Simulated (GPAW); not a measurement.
## CN in line between two Ni chains: current against bias, fitted and tested on a withheld row

System: CN in line between two Ni chains, 16 Ni, 1 C and 1 N in the cell. Cell as run: a = 9.000, b = 9.000, c = 36.881 Å, angles 90.0, 90.0, 90.0°, 18 atoms. From the study “Ballistic transport through CN in line between two Ni chains, from relaxation to T(E)”.

Method: GPAW LCAO, PAW setups; relaxation of the junction within the symmetry of its start, lead ends held; GPAW LCAO, PAW setups; Landauer transmission from Green's functions with principal layers (ASE), zero bias (GPAW 26.7.0). Settings shared by all rows: DZP basis, PBE, grid spacing 0.18 Å, smearing width 0.1 eV, energies (-2, 2, 0.025) eV, broadening 0.0001 eV, 1×1×2 SCF mesh, 11 k-points along the leads, period 10.8 Å, temperature 300 K, collinear spin, starting moments on Ni, summing to 16 μB. The leads kept an estimated spacing and the cell its length, so the junction may be under some tension or compression. The geometry comes from the orbital basis, which tends to overbind, and kept the symmetry of the start, so a structure of lower symmetry may lie lower. The currents use the zero-bias T(E) throughout, which holds only while the bias is small against the distance to the nearest feature. One magnetic start was tried; another order may lie lower.

Current through one cell, from the zero-bias transmission. not self-consistent under bias; the bias window is split evenly.

Results; the value marked ? is withheld:

```csv
bias (V),current (μA)
0.1,6.0
0.2,12.0
0.5,?
1,60.5
1.5,87.0
2,122.2
```

Choose a law, fit it, and give the withheld current (bias = 0.5 V).

**Law.** With a transmission fixed at zero bias and a window split evenly, the current is odd in the bias: the first term is the conductance and the next ones follow the change of the transmission across the window. In symbols, I = c1 V + c3 V³ + c5 V⁵, with current in μA.

**Fit.** Least squares on 5 rows gives c1 = 63.978, c3 = -4.9906 and c5 = 1.0666.

| bias (V) | computed | fit | computed − fit |
| --- | --- | --- | --- |
| 0.1 | 6.0 | 6.39 | -0.39 |
| 0.2 | 12.0 | 12.76 | -0.76 |
| 1 | 60.5 | 60.05 | 0.45 |
| 1.5 | 87.0 | 87.22 | -0.22 |
| 2 | 122.2 | 122.16 | 0.04 |

In this fit the linear term is a conductance of 0.826 G₀ (G₀ = 77.48 μS).

**Prediction.** At bias = 0.5 V the law predicts 31.40 μA. The computed value is 30.4 μA, 1.00 below the prediction (3.2 % of it). The row lies between fitted rows, so this is an interpolation. The miss is 2.3 times the rms residual of the fit, 0.44.

Cost of the run (GPAW, transmission, PBE, LCAO, spin-polarised, Ni16CN, 18 atoms, k-mesh 1×1×2, basis dzp, transverse mesh 1×1): 20 min of wall time on 1 thread of Arm Neoverse V1, shared host.

[Logs are printed without paths, hosts, clocks, repeated set-up lines and the standing remarks that a program may print on its own settings, such as how far it seeks lower states.]

[Hosts, paths, dates, database ids (printed as entryN), source tags and the programs' standing remarks are cut or masked in the printed files.]
